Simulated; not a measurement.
# CdSe monolayer: modes against biaxial strain in the plane of the sheet, part 3 of 3

Aim: how do the optical modes of CdSe monolayer shift and split under this strain?

DFT PBEsol, scalar-relativistic, plane waves, PAW; PAW set soft_1.

So far, highest optical mode at the zone centre (no LO-TO term) (cm⁻¹): step 4 (modes at rest) 213; step 6 (strain 5 %) 163.

## (7) A member of the series: biaxial strain of -3 % in the plane of the sheet (continued)

Relaxation path:

```
step  energy less that of the first step (eV)  largest force component (eV/Å)
   1                                   0.0000                          0.0856
   2                                  -0.0024                          0.0479
   3                                  -0.0033                          0.0093
   4                                  -0.0033                          0.0013
   5                                  -0.0033                          0.0001
```

The run keeps the 6 symmetry operations that it works with, so distortions that break them were not tested.

The atoms that moved most (Å):

```
atom     dx     dy      dz  length
 Cd1  0.000  0.000   0.036   0.036
 Se2  0.000  0.000  -0.036   0.036
```

The relaxed structure:

```
Cd Se
1.0
     4.23061    0.00000    0.00000
    -2.11531    3.66382    0.00000
     0.00000    0.00000   24.40000
Cd Se
1 1
Direct
  0.33333 0.66667 0.42072
  0.66667 0.33333 0.39895
```

This step gave:

| Item | Value |
| --- | --- |
| gap on the k-mesh | 1.504 eV |
| area per atom | 7.75 Å² |

The largest force component left is 0.053 meV/Å.

## (8) Zone-centre modes of the member: biaxial strain of -3 % in the plane of the sheet

The zone-centre modes follow for biaxial strain of -3 % in the plane of the sheet.

Contents of input.yaml:

```yaml
crystal:
  lattice:
    - [4.2306131057, 0.0, 0.0]
    - [-2.1153065528, 3.6638184231, 0.0]
    - [0.0, 0.0, 24.4]
  atoms:
    - { symbol: Cd, position: [0.3333333333, 0.6666666667, 0.4207194765] }
    - { symbol: Se, position: [0.6666666667, 0.3333333333, 0.3989526547] }
  periodic: [true, true, false]
kpoints:
  mp_grid: { grid: [9, 9, 1] }
hamiltonian:
  xc: pbesol
  pseudopotentials: { kind: paw, paw: { folder: soft_1 }, xc_functional: pbe }
scf:
  occupations: { method: fixed }
output:
  eigenvalues: true
phonons:
  method: dfpt
```

The run is started by

```console
> dft run input.yaml --threads 4 --pin off --max-ram 16384MiB --backend cpu --events-out ev --progress --plain --runs-dir out
```

Numbers of over 12 decimals in the logs are rounded to 6 here.

Output:

```text
[...]
Crystal: 2 atoms, lattice volume = 378.205 Å³
Basis set: ecut = 420 eV, 7335 PW (Γ), exchange–correlation on 60×60×360 points (8 copies of the dense FFT grid, shifted against one another)
Bands: 22, of which v1, the nominal top of the filled ones, is band 18 counted from 1 (17 counted from 0)
Symmetry: 6 space group operations
k-points: 25 of 81 (irreducible under 2 space group operations, time reversal used)
[...]
k-point 2: bands = [... 14 lower, -12.7661, -7.6750, -6.6356, -5.9897, -2.5041, -0.8762 (-0.8764°), 0.1777, 0.5848]
  k-point 24: bands = [... 14 lower, -12.6042, -8.8880, -7.2317, -6.1624, -1.9663, 0.0736 (0.0736°), 0.4758, 1.2365]
  ° read free of the cell's end (the report's vacuum.weakly_bound_levels)
[...]
ASR residual: 5.359e-5 → 0.000e0 eV/Å²; symmetrization residual: 1.507e-5 eV/Å²
  ASR residual per site (eV/Å²): 5.36e-5 3.24e-5
  Γ frequencies (cm⁻¹): 0.00 0.00 0.00 90.35 227.71 227.71
[...]
[key lines of the parts left out:]
SCF converged after 11 iterations
Free energy (F): -13608.795156 eV
Fermi energy:    -5.358946 eV
```

It took 35 s on 4 threads of Arm Neoverse V1, shared host; peak memory 1.2 GiB; 2.2 min of CPU time.

This step gave:

```
sum-rule residual before enforcement                    : 5.36e-5 eV/Å²
highest optical mode at the zone centre (no LO-TO term) : 227.7 cm⁻¹
lowest optical zone-centre mode                         : 90.35 cm⁻¹
```

Without the LO-TO term. Patterns of degenerate modes are one choice out of their space. Modes at Γ, with each element's share of the kinetic energy:

```
mode  frequency (cm⁻¹)  symmetry  Cd %  Se %
   1               0.0  acoustic    59    41
   2               0.0  acoustic    59    41
   3               0.0  acoustic    59    41
   4              90.3        A1    41    59
   5             227.7         E    41    59
   6             227.7         E    41    59
```

Displacements in mode 4 (90.3 cm⁻¹), the largest set to 1:
```
Cd1  0.00  0.00 -0.70
Se2  0.00  0.00  1.00
```

Displacements in mode 6 (227.7 cm⁻¹), the largest set to 1:
```
Cd1  0.00 -0.70  0.00
Se2  0.00  1.00  0.00
```

The lowest optical mode is real, 90.3 cm⁻¹, and the highest lies at 227.7 cm⁻¹.

Between step 4 and this run (strain -3 %) the value for the highest optical mode at the zone centre (no LO-TO term) moves from 213 cm⁻¹ to 228 cm⁻¹ (+7 %).

## (9) All members side by side

The members are set side by side, also those not shown above.

Energies are extrapolated to zero smearing, and E0 is that at rest; the cell is clamped and the atoms are relaxed. State of the crystal along the series:

```
strain (%)  E - E0 (meV/atom)  gap on mesh (eV)
        -3              23.25             1.504
        -2              10.34             1.429
        -1              2.577             1.343
         0                  0             1.247
         1               2.59             1.146
         2               10.3            0.9657
         3              23.69            0.8425
         4               42.6            0.7233
         5              66.42            0.6082
```

Optical modes are counted from below at rest and tracked from member to member by their patterns, and modes that stay within 0.3 cm⁻¹ of each other stand once; labels, where given, are those at rest; the cell is clamped and the atoms are relaxed. Optical modes along the series:

```
strain (%)  optical mode 1 A1 (cm⁻¹)  optical mode 2 E (cm⁻¹)
        -3                     90.35                    227.7
        -2                      79.1                    223.6
        -1                     67.02                    218.5
         0                     52.43                    212.7
         1                     34.84                    205.8
         2                     11.27                    197.6
         3                      27.6                    185.8
         4                     35.93                    174.3
         5                     41.54                    163.1
```

Value and slope at zero strain of a cubic (a lower polynomial where under five rows exist) through the rows within 2 % of rest. Slopes at rest:

```
            mode  frequency (cm⁻¹)  shift per percent of strain (cm⁻¹)
optical mode 2 E             212.7                               -6.27
```

## (10) Summary of results

```yaml
members: 9
highest_optical_mode_at_the_zone_centre_no_lo_to_term_at_rest: 212.7 cm⁻¹
optical_mode_2_e_shift_per_percent: -6.27 cm⁻¹
```

Within 2 % of rest optical mode 2 E bends away from a straight line, so a single slope holds only near rest. These are harmonic frequencies at zero temperature: anharmonic shifts, linewidths and thermal expansion are left out. The starting cell was built on a prototype and not taken from a measurement. The PAW files were made for PBE; the program adapts parts of them to the functional of the run, but their partial waves stay those of PBE, an approximation that was not tested in this session. Only the zone centre was solved, so an instability at another wavevector cannot show here. In a sheet the LO-TO splitting vanishes at the zone centre, so no such term is missing here.

[Logs are printed without paths, hosts, clocks, repeated set-up lines and the standing remarks that a program may print on its own settings, such as how far it seeks lower states.]

[Hosts, paths, dates, database ids (printed as entryN), source tags and the programs' standing remarks are cut or masked in the printed files.]
